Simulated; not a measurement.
# NaF (001) on W(100): work function and capacitance

Aim: how a film of NaF (001) changes the work function of W(100), and how thick it looks to a field.

Main program and level: unnamed code; plane-wave DFT, PBE-D3(BJ), built-in PAW.

Most raw output is cut from this account.

## 1. The structure

The cell holds 5 atoms: 5 W. Its edges and angles: a = 3.274 Å, b = 3.274 Å, c = 24.143 Å, α = 90.0°, β = 90.0°, γ = 90.0°. Vacuum lies along c.

## 2. The bare metal

The metal alone, strained to the film's lattice, gives the work function from which the change is counted. The dipole correction removes the false field that a one-sided slab makes across the periodic vacuum, so each face gets a flat vacuum level of its own.

The input, input.yaml:

```yaml
crystal:
  lattice:
    - [3.2739044, 0.0, 0.0]
    - [0.0, 3.2739044, 0.0]
    - [0.0, 0.0, 24.1434729373]
  atoms:
    - { symbol: W, position: [0.0, 0.0, 0.3727715571] }
    - { symbol: W, position: [0.5, 0.5, 0.4363857785] }
    - { symbol: W, position: [0.0, 0.0, 0.5] }
    - { symbol: W, position: [0.5, 0.5, 0.5636142215] }
    - { symbol: W, position: [0.0, 0.0, 0.6272284429] }
kpoints:
  mp_grid: { grid: [10, 10, 1] }
hamiltonian:
  xc: pbe
  dispersion: d3bj
scf:
  occupations: { method: fermi_dirac, width: 0.1 }
  convergence: { dr2_threshold: 1.0e-09 }
efield:
  axis: 3
  dipole_correction: true
  ramp_position: 0.97
  ramp_width: 0.06
relax:
  f_tol: 0.005
  max_steps: 90
  constraints: [{ sites: [0, 1] }]
output:
  write_potential: true
  write_density: true
  volumetric_format: npy
```

Launch:

```
dft run input.yaml --threads 4 --pin off --max-ram 12288MiB --backend cpu --events-out ev --progress --plain --runs-dir out
```

It took 33 s on 4 threads of Arm Neoverse V1, shared host; peak memory 0.63 GiB.

Step by step:

```csv
step,energy less that of the first step (eV),largest force component (eV/Å)
1,0.0000,2.1118
2,-0.0827,1.9764
3,-0.2260,0.3859
4,-0.2452,0.1299
5,-0.2460,0.0213
6,-0.2460,0.0001
```

Forces are held to the 8 operations that the run works with; a distortion that breaks them can't arise in this run.

The atoms that moved most (Å):

```csv
atom,dx,dy,dz,length
W5,0.000,0.000,-0.177,0.177
W4,0.000,0.000,0.045,0.045
W3,0.000,0.000,-0.031,0.031
```

Final coordinates:

```xyz
5
Lattice="3.2739 0.0000 0.0000 0.0000 3.2739 0.0000 0.0000 0.0000 24.1435" Properties=species:S:1:pos:R:3
W     0.0000    0.0000    9.0000
W     1.6370    1.6370   10.5359
W     0.0000    0.0000   12.0404
W     1.6370    1.6370   13.6523
W     0.0000    0.0000   14.9664
```

This step gave:

```yaml
energy_at_zero_smearing: -51920.6881 eV
work_function_upper_face: 4.076 eV
work_function_lower_face: 4.133 eV
dipole_along_the_normal: 0.003412 e·Å
step_between_the_vacuum_levels: -0.05761 eV
```

Running mean over 1.536 and then 2.315 Å of the planar mean; the ramp of the sawtooth is left out. The electron's electrostatic potential energy less the Fermi level by z:

```csv
z (Å),electron's electrostatic potential energy less the Fermi level (eV)
3.0,4.13
3.5,4.13
4.0,4.13
4.5,4.13
5.0,4.11
5.5,4.06
6.0,3.92
6.5,3.49
7.0,2.34
7.5,0.0923
8.0,-2.91
8.5,-6.05
9.0,-8.82
9.5,-10.7
10.0,-11.7
10.5,-12.0
11.0,-12.1
11.5,-12.0
12.0,-11.9
12.5,-11.8
13.0,-12.1
13.5,-12.5
14.0,-12.6
14.5,-11.8
15.0,-9.73
15.5,-6.48
16.0,-2.91
16.5,0.233
17.0,2.42
17.5,3.50
18.0,3.89
18.5,4.01
19.0,4.05
19.5,4.07
20.0,4.07
20.5,4.07
21.0,4.08
```

The relaxation took 6 steps and lowered the energy by 0.25 eV; the largest force on the free atoms ends at 1.1e-4 eV/Å.

The work function of the upper face is 4.08 eV.

## 3. Film on the metal, relaxed, 7 atoms, units 1

System of this step: 1 unit of NaF (001) on W(100). The cell holds 7 atoms: 5 W, 1 Na and 1 F. Cell: a = 3.274 Å, b = 3.274 Å, c = 26.443 Å, α = 90.0°, β = 90.0°, γ = 90.0°. Regions: metal, 5 atoms (5 W); film, 2 atoms (1 Na and 1 F). Vacuum lies along c.

The structure is relaxed first, because levels and dipoles at a surface follow the positions of the outer atoms.

input.yaml, the sections that differ from step 2:

```yaml
crystal:
  lattice:
    - [3.2739044, 0.0, 0.0]
    - [0.0, 3.2739044, 0.0]
    - [0.0, 0.0, 26.4429729373]
  atoms:
    - { symbol: W, position: [0.0, 0.0, 0.3403550736] }
    - { symbol: W, position: [0.5, 0.5, 0.3984373565] }
    - { symbol: W, position: [0.0, 0.0, 0.4565196393] }
    - { symbol: W, position: [0.5, 0.5, 0.5146019222] }
    - { symbol: W, position: [0.0, 0.0, 0.5726842051] }
    - { symbol: Na, position: [0.5, 0.5, 0.6596449264] }
    - { symbol: F, position: [0.0, 0.0, 0.6596449264] }
# kpoints, hamiltonian, scf, efield, relax, output: as in step 2
```

Run time: 49 s. Hardware: 4 threads; peak memory 0.72 GiB; 3.1 min of CPU time.

The steps of the relaxation:

```csv
step,energy less that of the first step (eV),largest force component (eV/Å)
1,0.0000,2.0818
2,-0.0488,1.9627
3,-0.2077,0.2286
4,-0.2142,0.0880
5,-0.2147,0.0126
6,-0.2147,0.0018
```

The run keeps the 8 symmetry operations that it works with, so distortions that break them were not tested.

The atoms that moved most (Å):

```csv
atom,dx,dy,dz,length
Na6,0.000,0.000,-0.210,0.210
W5,0.000,0.000,-0.146,0.146
F7,0.000,0.000,-0.132,0.132
W4,0.000,0.000,0.052,0.052
W3,0.000,0.000,-0.032,0.032
```

This step gave:

| Item | Value |
| --- | --- |
| energy at zero smearing | -54218.7972 eV |
| work function, upper face | 1.588 eV |
| work function, lower face | 4.149 eV |
| dipole along the normal | 0.1517 e·Å |
| step between the vacuum levels | -2.561 eV |

Running mean over 1.536 and then 2.315 Å of the planar mean; the ramp of the sawtooth is left out. The electron's electrostatic potential energy less the Fermi level by z:

```csv
z (Å),electron's electrostatic potential energy less the Fermi level (eV)
3.5,4.15
4.0,4.15
4.5,4.14
5.0,4.13
5.5,4.08
6.0,3.94
6.5,3.51
7.0,2.34
7.5,0.111
8.0,-2.90
8.5,-6.04
9.0,-8.82
9.5,-10.7
10.0,-11.6
10.5,-12.0
11.0,-12.1
11.5,-12.0
12.0,-11.8
12.5,-11.7
13.0,-11.9
13.5,-12.3
14.0,-12.4
14.5,-11.9
15.0,-10.2
15.5,-8.18
16.0,-6.68
16.5,-5.77
17.0,-5.13
17.5,-4.39
18.0,-3.12
18.5,-1.37
19.0,0.284
19.5,1.19
20.0,1.44
20.5,1.51
21.0,1.54
21.5,1.56
22.0,1.57
22.5,1.58
23.0,1.58
```

The relaxation took 6 steps and lowered the energy by 0.21 eV; the largest force on the free atoms ends at 0.0018 eV/Å.

The work function is now 1.59 eV, -2.49 eV from the bare metal.

## 4. Atoms held, 7 atoms, units 1, field 0.1 V/Å

A sawtooth potential applies the field, turning back in the middle of the vacuum. With the dipole correction the typed value is the field outside the slab. The induced dipole is small, so the SCF threshold is tight.

The input, input.yaml:

```yaml
crystal:
  lattice:
    - [3.2739044, 0.0, 0.0]
    - [0.0, 3.2739044, 0.0]
    - [0.0, 0.0, 26.4429729373]
  atoms:
    - { symbol: W, position: [0.0, 0.0, 0.3403550736] }
    - { symbol: W, position: [0.5, 0.5, 0.3984373565] }
    - { symbol: W, position: [0.0, 0.0, 0.4553153252] }
    - { symbol: W, position: [0.5, 0.5, 0.5165778652] }
    - { symbol: W, position: [0.0, 0.0, 0.5671640561] }
    - { symbol: Na, position: [0.5, 0.5, 0.6517044816] }
    - { symbol: F, position: [0.0, 0.0, 0.6546413415] }
kpoints:
  mp_grid: { grid: [10, 10, 1] }
hamiltonian:
  xc: pbe
  dispersion: d3bj
scf:
  occupations: { method: fermi_dirac, width: 0.1 }
  convergence: { dr2_threshold: 1.0e-10 }
efield:
  axis: 3
  dipole_correction: true
  ramp_position: 0.97
  ramp_width: 0.06
  amplitude: 0.1
output:
  write_potential: true
  write_density: true
  volumetric_format: npy
```

Elapsed: 17 s, on 4 threads; peak memory 0.76 GiB.

This step gave:

```
energy at zero smearing : -54218.8169 eV
dipole along the normal : 0.2286 e·Å
```

The dipole is 0.229 e·Å.

## 5. Single point, 7 atoms, units 1, field -0.1 V/Å

Edit input.yaml of step 4 so:

```diff
@@ -26,3 +26,3 @@
   ramp_width: 0.06
-  amplitude: 0.1
+  amplitude: -0.1
 output:
```

Elapsed: 20 s, on 4 threads; peak memory 0.76 GiB; 76 s of CPU time.

Numbers from this step:

| Item | Value |
| --- | --- |
| energy at zero smearing | -54218.7857 eV |
| dipole along the normal | 0.06817 e·Å |

The dipole is 0.0682 e·Å.

## 6. Relaxing in the field, 7 atoms, units 1, field 0.1 V/Å

Now the atoms may follow the field. A weak field makes forces of meV/Å to tens of meV/Å, so the force tolerance is set well below the usual one.

Edit input.yaml of step 5 so:

```diff
@@ -26,3 +26,7 @@
   ramp_width: 0.06
-  amplitude: -0.1
+  amplitude: 0.1
+relax:
+  f_tol: 0.001
+  max_steps: 60
+  constraints: [{ sites: [0, 1] }]
 output:
```

The job ended after 29 s (4 threads; peak memory 0.71 GiB).

No atom moved by 0.005 Å in the relaxation.

Numbers from this step:

- energy at zero smearing: -54218.8168 eV
- dipole along the normal: 0.2289 e·Å

The relaxation took 3 steps and lowered the energy by 1.0e-6 eV; the largest force on the free atoms ends at 4.1e-4 eV/Å.

The dipole is 0.229 e·Å.

## 7. Field on, atoms free, 7 atoms, units 1, field -0.1 V/Å

The opposite sign, again from the field-free geometry; the difference of the two cancels what relaxes without a field.

Edit input.yaml of step 6 so:

```diff
@@ -26,3 +26,3 @@
   ramp_width: 0.06
-  amplitude: 0.1
+  amplitude: -0.1
 relax:
```

It took 39 s on 4 threads; peak memory 0.7 GiB; 2.5 min of CPU time.

Hardly anything moved in the relaxation; the energy changed by under 0.2 meV an atom.

This step gave:

| Item | Value |
| --- | --- |
| energy at zero smearing | -54218.7853 eV |
| dipole along the normal | 0.06805 e·Å |

The relaxation took 4 steps and lowered the energy by 4.6e-5 eV; the largest force on the free atoms ends at 5.1e-4 eV/Å.

The dipole is 0.0681 e·Å.

## 8. Film on the metal, relaxed, 9 atoms, units 2

System of this step: 2 units of NaF (001) on W(100). The cell holds 9 atoms: 5 W, 2 Na and 2 F. Its edges and angles: a = 3.274 Å, b = 3.274 Å, c = 28.758 Å, α = 90.0°, β = 90.0°, γ = 90.0°. Regions: metal, 5 atoms (5 W); film, 4 atoms (2 Na and 2 F). Vacuum lies along c.

The next thickness, treated alike, to see whether the work function has settled and what the added layers screen.

The input, input.yaml:

```yaml
crystal:
  lattice:
    - [3.2739044, 0.0, 0.0]
    - [0.0, 3.2739044, 0.0]
    - [0.0, 0.0, 28.7579729373]
  atoms:
    - { symbol: W, position: [0.0, 0.0, 0.3129566892] }
    - { symbol: W, position: [0.5, 0.5, 0.3663633823] }
    - { symbol: W, position: [0.0, 0.0, 0.4197700754] }
    - { symbol: W, position: [0.5, 0.5, 0.4731767685] }
    - { symbol: W, position: [0.0, 0.0, 0.5265834616] }
    - { symbol: Na, position: [0.5, 0.5, 0.6065438957] }
    - { symbol: F, position: [0.0, 0.0, 0.6065438957] }
    - { symbol: Na, position: [0.0, 0.0, 0.6870433108] }
    - { symbol: F, position: [0.5, 0.5, 0.6870433108] }
kpoints:
  mp_grid: { grid: [10, 10, 1] }
hamiltonian:
  xc: pbe
  dispersion: d3bj
scf:
  occupations: { method: fermi_dirac, width: 0.1 }
  convergence: { dr2_threshold: 1.0e-09 }
efield:
  axis: 3
  dipole_correction: true
  ramp_position: 0.97
  ramp_width: 0.06
relax:
  f_tol: 0.005
  max_steps: 90
  constraints: [{ sites: [0, 1] }]
output:
  dos: { projected: true, e_range: [-8, 6] }
  bader: true
  write_potential: true
  write_density: true
  volumetric_format: npy
  elf: true
```

Wall time 99 s (4 threads); peak memory 0.93 GiB.

The steps of the relaxation:

```csv
step,energy less that of the first step (eV),largest force component (eV/Å)
1,0.0000,2.1013
2,-0.0730,1.8460
3,-0.2162,0.2326
4,-0.2215,0.0654
5,-0.2218,0.0148
6,-0.2219,0.0068
7,-0.2219,0.0011
```

The run keeps the 8 symmetry operations that it works with, so distortions that break them were not tested.

The atoms that moved most (Å):

```csv
atom,dx,dy,dz,length
Na6,0.000,0.000,-0.199,0.199
F9,0.000,0.000,-0.159,0.159
W5,0.000,0.000,-0.148,0.148
F7,0.000,0.000,-0.142,0.142
Na8,0.000,0.000,-0.141,0.141
W4,0.000,0.000,0.052,0.052
W3,0.000,0.000,-0.032,0.032
```

Numbers from this step:

```yaml
energy_at_zero_smearing: -56516.5647 eV
work_function_upper_face: 1.426 eV
dipole_along_the_normal: 0.1613 e·Å
step_between_the_vacuum_levels: -2.723 eV
```

The density of states has structure finer than the step of the table below, so its rows give means over 0.25 eV, whole bins alone (the curve runs from -8 to 1.96 eV). Peaks (eV: height): -6.280: 9.88, -6.000: 12.9, -5.820: 20.5, -4.040: 9.23, -2.180: 11.5, -1.260: 11.3, -0.250: 13.0.

Table of density of states by energy, zero at the Fermi level; means over each step:

energy (eV), density of states (states/eV a cell) and a bar from the least value:
```
    -7.75        2.4 #
    -7.50        7.4 ################
    -7.25        5.1 #########
    -7.00        3.4 ####
    -6.75        4.5 #######
    -6.50        5.8 ###########
    -6.25        6.0 ############
    -6.00        7.9 ##################
    -5.75       11.8 ##############################
    -5.50        3.2 ###
    -5.25        2.3 #
    -5.00        2.9 ##
    -4.75        4.0 ######
    -4.50        3.4 ####
    -4.25        3.8 #####
    -4.00        7.1 ###############
    -3.75        4.5 #######
    -3.50        5.1 #########
    -3.25        3.6 #####
    -3.00        6.9 ###############
    -2.75        6.6 ##############
    -2.50        5.6 ###########
    -2.25        8.2 ###################
    -2.00        6.1 ############
    -1.75        6.6 ##############
    -1.50        6.3 #############
    -1.25        5.9 ############
    -1.00        3.3 ###
    -0.75        2.2 
    -0.50        5.1 #########
    -0.25        7.3 ################
     0.00        6.9 ###############
     0.25        4.8 ########
     0.50        4.2 ######
     0.75        4.9 ########
     1.00        5.8 ###########
     1.25        5.9 ############
     1.50        6.9 ###############
     1.75        6.2 #############
```

Projected DOS per atom over height of the atomic layer and energy from the Fermi level. Layers: W W W W W NaF NaF from below.

Ten even steps from '0' (0.00 states/eV) to '9' (3.84 states/eV), each cell a mean:
```
2233200
4221100
4121100
3010200
6121600
4101300
2101100
4222300
3323300
3323300
2433200
1222100
1323100
2222200
0232100
0121000
0111002
0000009
0000023
0000030
0000060
0000020
```
Columns: height of the atomic layer (Å) from 9 to 19.6 (not evenly spaced); rows upwards: energy from the Fermi level (eV) from -7.95 to 1.95.

Electrostatic potential energy in the ca plane at fractional y = 0.000, with atoms of W and F and Na within 0.2 Å of it. With pseudopotentials it is smooth inside the atoms' cores, unlike the true potential.

Ten even steps from '0' (-60 eV) to '9' (8 eV), each cell a mean:
```
03799720016997300158843489961158999999999999
36899853247998632479987899986689999999999999
78999987789999877899999999999999999999999999
99999999999999999999999999999999999999999999
99999999999999999999999999999999999999999999
89999998899999988999999999999999999999999999
57999875568999755689999999998899999999999999
14899731036998410268964599973379999999999999
02799620015897200048832379840048999999999999
```
Columns run along c (16.0 Å, from fractional 0.32 to 0.88 of the cell; values clipped at the 3rd and 97th percentile), rows up along a (3.3 Å). Atoms in or near the plane, at fractional coordinates: W at (0.42, 0.00), W at (0.52, 0.00), F at (0.60, 0.00), Na at (0.68, 0.00).

ELF in the ca plane at fractional y = 0.000, with atoms of W and F and Na within 0.2 Å of it. It is the smooth field of the valence electrons, not physical close to the nuclei.

Ten even steps from '0' (0.00) to '9' (0.79), each cell a mean:
```
48558444267475353574771598995056574000000000
26775355346763464367741279983025641000000000
22333455532223565432321135641000100000000000
33344555554334555543443100100000000000000000
44455544555445445555553100000000000000000000
22223455542223555432232112320000000000000000
24553355434543465345531158862002320000000000
38877344358785353487861499994047773000000000
48327434276166342561571597795055375000000000
```
Columns run along c (16.0 Å, from fractional 0.28 to 0.84 of the cell), rows up along a (3.3 Å). Atoms in or near the plane, at fractional coordinates: W at (0.31, 0.00), W at (0.42, 0.00), W at (0.52, 0.00), F at (0.60, 0.00), Na at (0.68, 0.00).

Valence density in the ca plane at fractional y = 0.000, with atoms of W and F and Na within 0.2 Å of it. It is the smooth field of the valence electrons, not physical close to the nuclei.

Ten steps, logarithmic in the rise over the least value, from '0' (0 e/Å³) to '9' (16 e/Å³), each cell a mean:
```
76322367774223677742368741169961000000000000
64222246653222466531245421025520000000000000
32222223322222233211112110001100000000000000
22222222222122222110000000000000000000000000
22211222211122222110000000000000000000000000
22222222222222222211011100000000000000000000
43222235542222345421123310012210000000000000
75322357764223577642357631147741000000000000
76322367774223677752479852269971000000000000
```
Columns run along c (16.0 Å, from fractional 0.32 to 0.88 of the cell), rows up along a (3.3 Å). Atoms in or near the plane, at fractional coordinates: W at (0.42, 0.00), W at (0.52, 0.00), F at (0.60, 0.00), Na at (0.68, 0.00).

The relaxation took 7 steps and lowered the energy by 0.22 eV; the largest force on the free atoms ends at 0.0011 eV/Å.

The work function is now 1.43 eV, -2.65 eV from the bare metal.

## 9. Single point, 9 atoms, units 2, field 0.1 V/Å

The input, input.yaml:

```yaml
crystal:
  lattice:
    - [3.2739044, 0.0, 0.0]
    - [0.0, 3.2739044, 0.0]
    - [0.0, 0.0, 28.7579729373]
  atoms:
    - { symbol: W, position: [0.0, 0.0, 0.3129566892] }
    - { symbol: W, position: [0.5, 0.5, 0.3663633823] }
    - { symbol: W, position: [0.0, 0.0, 0.4186538029] }
    - { symbol: W, position: [0.5, 0.5, 0.4749942635] }
    - { symbol: W, position: [0.0, 0.0, 0.5214306599] }
    - { symbol: Na, position: [0.5, 0.5, 0.5996213416] }
    - { symbol: F, position: [0.0, 0.0, 0.6016085911] }
    - { symbol: Na, position: [0.0, 0.0, 0.682150684] }
    - { symbol: F, position: [0.5, 0.5, 0.6815245967] }
kpoints:
  mp_grid: { grid: [10, 10, 1] }
hamiltonian:
  xc: pbe
  dispersion: d3bj
scf:
  occupations: { method: fermi_dirac, width: 0.1 }
  convergence: { dr2_threshold: 1.0e-10 }
efield:
  axis: 3
  dipole_correction: true
  ramp_position: 0.97
  ramp_width: 0.06
  amplitude: 0.1
output:
  write_potential: true
  write_density: true
  volumetric_format: npy
```

Wall time 24 s (4 threads); peak memory 0.9 GiB; 91 s of CPU time.

The dipole is 0.252 e·Å.

## 10. Atoms held, 9 atoms, units 2, field -0.1 V/Å

Edit input.yaml of step 9 so:

```diff
@@ -28,3 +28,3 @@
   ramp_width: 0.06
-  amplitude: 0.1
+  amplitude: -0.1
 output:
```

It took 31 s on 4 threads; peak memory 0.9 GiB; 2 min of CPU time.

The dipole is 0.0620 e·Å.

## 11. Relaxing in the field, 9 atoms, units 2, field 0.1 V/Å

The same pair of relaxations in the field for this thickness.

Edit input.yaml of step 10 so:

```diff
@@ -28,3 +28,7 @@
   ramp_width: 0.06
-  amplitude: -0.1
+  amplitude: 0.1
+relax:
+  f_tol: 0.001
+  max_steps: 60
+  constraints: [{ sites: [0, 1] }]
 output:
```

Elapsed: 47 s, on 4 threads; peak memory 0.82 GiB; 3 min of CPU time.

Hardly anything moved in the relaxation; the energy changed by under 0.2 meV an atom.

The relaxation took 4 steps and lowered the energy by 4.8e-6 eV; the largest force on the free atoms ends at 5.6e-4 eV/Å.

The dipole is 0.253 e·Å.

## 12. Relaxing in the field, 9 atoms, units 2, field -0.1 V/Å

Edit input.yaml of step 11 so:

```diff
@@ -28,3 +28,3 @@
   ramp_width: 0.06
-  amplitude: 0.1
+  amplitude: -0.1
 relax:
```

The job ended after 64 s (4 threads; peak memory 0.82 GiB).

Hardly anything moved in the relaxation; the energy changed by under 0.2 meV an atom.

The relaxation took 5 steps and lowered the energy by 4.8e-5 eV; the largest force on the free atoms ends at 6.1e-4 eV/Å.

The dipole is 0.0620 e·Å.

(Continued in part 2 of 2.)

[Logs are printed without paths, hosts, clocks, repeated set-up lines and the standing remarks that a program may print on its own settings, such as how far it seeks lower states.]

[Hosts, paths, dates, database ids (printed as entryN), source tags and the programs' standing remarks are cut or masked in the printed files.]

[Maps of the electrostatic potential energy from the program leave out the sawtooth potential of an applied field or a dipole correction, so their vacuum need not be flat; planar profiles and work functions include it.]
